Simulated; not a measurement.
# A defect in a wire: (4,1) BN nanotube, K placed on top of one B, part 2 of 5

Aim: how much does this defect scatter, and at which energies?

DFT PBE, plane waves, PAW; relaxation of a wire's period (the session's first sound run).

So far. Step 2 (The relaxed wire): The cell's length comes to 6.599 Å with spin left out.

## Step 3: Bands of the perfect wire

This step: DFT PBE, plane waves, PAW; channels and complex bands of a perfect wire.

At the relaxed period the Bloch states of the perfect wire are found at each energy: those that move forward count the open channels, and those that decay describe how a disturbance dies away inside the wire itself. An energy step of 0.035 eV is under the 0.039 eV that the program asks for its thermal average at 300 K.

Contents of input.yaml:

```yaml
crystal:
  lattice:
    - [10.463, 0.0, 0.0]
    - [0.0, 10.453, 0.0]
    - [0.0, 0.0, 6.5991975036]
  atoms:
    - { symbol: "N", position: [0.406849087, 0.664468533, 3.1981e-05] }
    - { symbol: B, position: [0.675603475, 0.498652871, 0.99996199] }
    - { symbol: "N", position: [0.319099356, 0.44567426, 0.071459928] }
    - { symbol: B, position: [0.540404467, 0.67103928, 0.071394801] }
    - { symbol: B, position: [0.342418296, 0.577470185, 0.142827183] }
    - { symbol: "N", position: [0.512674584, 0.311362784, 0.142889799] }
    - { symbol: B, position: [0.389495461, 0.363441265, 0.214259249] }
    - { symbol: "N", position: [0.686573633, 0.470368698, 0.214319977] }
    - { symbol: "N", position: [0.570394499, 0.675454826, 0.285745816] }
    - { symbol: B, position: [0.608440093, 0.361759697, 0.28568793] }
    - { symbol: "N", position: [0.344779966, 0.607720195, 0.357173029] }
    - { symbol: B, position: [0.658787806, 0.575039916, 0.357111322] }
    - { symbol: "N", position: [0.360558641, 0.372479517, 0.428603666] }
    - { symbol: B, position: [0.462261854, 0.671630583, 0.42853333] }
    - { symbol: B, position: [0.324438031, 0.501347129, 0.49996199] }
    - { symbol: "N", position: [0.593192418, 0.335531467, 0.500031981] }
    - { symbol: B, position: [0.459637039, 0.32896072, 0.571394801] }
    - { symbol: "N", position: [0.68094215, 0.55432574, 0.571459928] }
    - { symbol: "N", position: [0.487366921, 0.688637216, 0.642889799] }
    - { symbol: B, position: [0.657623209, 0.422529815, 0.642827183] }
    - { symbol: "N", position: [0.313467873, 0.529631302, 0.714319977] }
    - { symbol: B, position: [0.610546045, 0.636558735, 0.714259249] }
    - { symbol: B, position: [0.391601413, 0.638240303, 0.78568793] }
    - { symbol: "N", position: [0.429647007, 0.324545174, 0.785745816] }
    - { symbol: B, position: [0.3412537, 0.424960084, 0.857111322] }
    - { symbol: "N", position: [0.65526154, 0.392279805, 0.857173029] }
    - { symbol: B, position: [0.537779652, 0.328369417, 0.92853333] }
    - { symbol: "N", position: [0.639482864, 0.627520483, 0.928603666] }
kpoints:
  mp_grid: { grid: [1, 1, 13] }
scf:
  occupations: { method: fermi_dirac, width: 0.05 }
hamiltonian:
  xc: pbe
output:
  transmission:
    e_range: [-1.26, 1.26]
    de: 0.035
    kmesh: [1, 1]
    reduced_basis: true
    leads: [[0, 0]]
basis:
  ecutwfc: "350 eV"
```

On the command line:

```sh
$ dft run input.yaml --threads 4 --pin off --max-ram 16384MiB --backend cpu --events-out ev --progress --plain --runs-dir out
```

Numbers of over 12 decimals in the logs are rounded to 6 here.

The log of the run:

```text
Warning: basis.ecutwfc = 350 eV is below the records' recommended 420 eV, and the density's cutoff is lower with it unless basis.ecutrho_ratio is high enough to keep the records' density cutoff: compare with a run at a higher cutoff
[...]
Crystal: 28 atoms, lattice volume = 721.753 Å³
Basis set: ecut = 350 eV, 10709 PW (Γ)
Bands: 84, of which v1, the nominal top of the filled ones, is band 56 counted from 1 (55 counted from 0)
Symmetry: 2 space group operations
[...]
k-points: 7 of 13 (time reversal used)
[...]
SCF iter   1: F=—  HF=-7582.184821 eV  |F-HF|=—  |Δ(HF+E_count)|=         —  Δρ=4.43e-3  dr2=9.64e-2  ethr=1.77e-3  ⟨swp⟩=12.3  Hψ=3693  notcnv=0  defer=89
[...]
SCF iter   7: F=-7582.197117 eV  HF=-7582.197117 eV  |F-HF|=6.91e-8  |Δ(HF+E_count)|=   7.30e-7  Δρ=3.48e-6  dr2=8.59e-8  ethr=8.93e-11  ⟨swp⟩=18.7  Hψ=3598  notcnv=0
SCF 1 converged in 7 iterations: F = -7582.197117 eV  dr2 = 8.59e-8
[...]
transmission: 8 of 8 steps passed
Second SCF, for the conductance: iteration 1, dr2 2.152e-7 eV
Second SCF, for the conductance: iteration 2, dr2 3.156e-8 eV
transmission: 8 of 8 steps passed
SCF converged after 7 iterations
Free energy (F): -7582.197117 eV
[...]
Internal energy: -7582.197117 eV  (E = F + TS)
E sigma→0 (E₀):  -7582.197117 eV
Fermi energy:    -0.784758 eV
[...]
--- Band table (eV; the first three rows and the last of 7) ---
  k-point 0: bands = [... 52 lower, -3.4021, -2.7060, -2.3519, -2.3512, 1.6308, 1.6339, 1.7309, 1.7435, ... 24 higher]
  k-point 1: bands = [... 52 lower, -3.3865, -2.7171, -2.4526, -2.2707, 1.4282, 1.4370, 1.8446, 2.0520, ... 24 higher]
  k-point 2: bands = [... 52 lower, -3.3537, -2.7499, -2.5682, -2.2175, 1.1628, 1.2337, 2.0624, 2.3728, ... 24 higher]
  k-point 6: bands = [... 52 lower, -3.0604, -3.0232, -2.5590, -2.3991, 0.6150, 0.6548, 2.8563, 2.8825, ... 24 higher]
--- Transmission ---
  basis      : 793 plane waves across, 8 finite elements along
  points     : 1, standing for a mesh of 1 x 1
  filling    : by a second SCF (2 iterations) under fermi_dirac of width 0.025852 eV on a mesh of 1 x 1 x 14, whose Fermi level is -0.788205 eV
  energies   : 73 from -1.260000 to 1.260000 eV about the Fermi level, 0.035000 eV apart; the leads are filled to 0.000000 eV, and channels, transmission and decay are at 0.000000 eV
  crystal 0  : B14N14, at the sites [0, 0], period 6.5992 Å: whole cells are its period
    offset         : up to 0.0000 Å between an atom of the period and one for which it stands
    channels       : 0.000000e0 a spin
    conductance    : none, crystal 0 has no channel at the energies, or these end too early or step too widely for 300 K: set another output.transmission.e_range or a lower de, or, where they end at an eighth of basis.ecutwfc, a higher one
    slowest decay  : 0.3440 /Å at (0.0000, 0.0000)
```

Wall time 24 min (4 threads of Arm Neoverse V1, shared host); peak memory 8.2 GiB.

Reading the cycles: dr2 is the Hartree energy of the density residual (eV), the measure of convergence; HF is the Harris–Foulkes estimate of the energy, which meets the free energy F at convergence.

This step gave:

```
channels at the energy nearest the Fermi level, one spin        : 0
slowest decay in the lead at the energy nearest the Fermi level : 0.344 Å⁻¹
band gap                                                        : 2.814 eV
```

The open channels of the lead, one spin stays at 0 for energy from -1.26 to 1.26 eV.

The slowest values at each energy, most degenerate partners merged, listed up to 1.5 1/Å. Im kz of the slowest decaying states against energy, zero at the Fermi level:

```
energy (eV)  decay 1 (Å⁻¹)  decay 2 (Å⁻¹)  decay 3 (Å⁻¹)  decay 4 (Å⁻¹)
     -1.190          0.240          0.345          0.371          0.456
     -1.015          0.310          0.351          0.386          0.465
     -0.805          0.356          0.372          0.401          0.474
     -0.595          0.358          0.415          0.419          0.483
     -0.385          0.356          0.428          0.456          0.490
     -0.210          0.352          0.437          0.482          0.496
      0.000          0.344          0.447          0.502          0.507
      0.210          0.332          0.456          0.507          0.526
      0.385          0.318          0.462          0.511          0.539
      0.595          0.295          0.469          0.515          0.550
      0.805          0.265          0.474          0.518          0.557
      1.015          0.222          0.478          0.521          0.550
      1.190          0.170          0.480          0.522          0.543
```

By hand: a barrier of this wire, of length L, would pass T ∝ exp(−2κL) at this energy; with κ = 0.344 Å⁻¹ one decade takes ln 10 / (2κ) = 3.35 Å.

At the computed energy nearest the Fermi level there are 0 channels a spin; the gap is 2.81 eV.

(Part 2 of 5 ends here.)

[Logs are printed without paths, hosts, clocks, repeated set-up lines and the standing remarks that a program may print on its own settings, such as how far it seeks lower states.]

[Hosts, paths, dates, database ids (printed as entryN), source tags and the programs' standing remarks are cut or masked in the printed files.]
